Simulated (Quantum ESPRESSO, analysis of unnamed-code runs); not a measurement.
# Calculated records

### SiC (F-43m):B_Si (−1), modes by finite differences (Quantum ESPRESSO)

The cell holds 54 atoms: 26 Si, 27 C and 1 B. Its edges and angles: a = 9.290 Å, b = 9.290 Å, c = 9.290 Å, α = 60.0°, β = 60.0°, γ = 60.0°. It derives from SiC. Nearest the centre at fractional (0.333, 0.667, 0.667): B35 at 0.01 Å, C36 at 1.79 Å, C18 at 1.79 Å, C34 at 1.80 Å, C30 at 1.80 Å, Si23 at 3.05 Å, Si5 at 3.05 Å, Si31 at 3.06 Å. The cell carries charge −1.

| Item | Value |
| --- | --- |
| method | Quantum ESPRESSO plane-wave DFT, PBE, PseudoDojo 0.4.1 SR PBE standard potentials; relaxation of all atoms of a defect supercell at fixed charge in a uniform background (and 2 further levels or steps) |
| program | Quantum ESPRESSO 7.5 and analysis of the unnamed code runs 0.2.0 |
| settings of one run | cutoff 1115.67 eV, 116 bands, potential files C: C.upf, Si: Si.upf, B: B.upf, valence C: 4.0, Si: 4.0, B: 3.0 e, potential kinds C: nc, Si: nc, B: nc |
| cost | 31 runs, 23 min in all on 4 MPI ranks of Arm Neoverse V1, shared host (the runs of this entry) |
| notes | The cell carries charge −1 in a uniform background. Limits: harmonic modes at zero temperature, one cell at the zone centre, and PBE’s own bond lengths, which move frequencies by a few per cent; hydrogen in a bridge or a short hydrogen bond is strongly anharmonic, and modes on the outer displaced atoms depend on the cut. |
| atoms displaced | 5 |
| highest modes | 806 (3 modes), 745 (2 modes), 686 (4 modes), 595 cm⁻¹ |
| highest mode lies on | 4 C atoms, share 0.76 |

The highest mode lies at 806 cm⁻¹, with a share of 0.76 on 4 C atoms. In the relaxed cell the nearest neighbours of B35 are C34 at 1.79 Å, C30 at 1.79 Å and C18 at 1.79 Å.

[Hosts, paths, dates, database ids (printed as entryN), source tags and the programs' standing remarks are cut or masked in the printed files.]
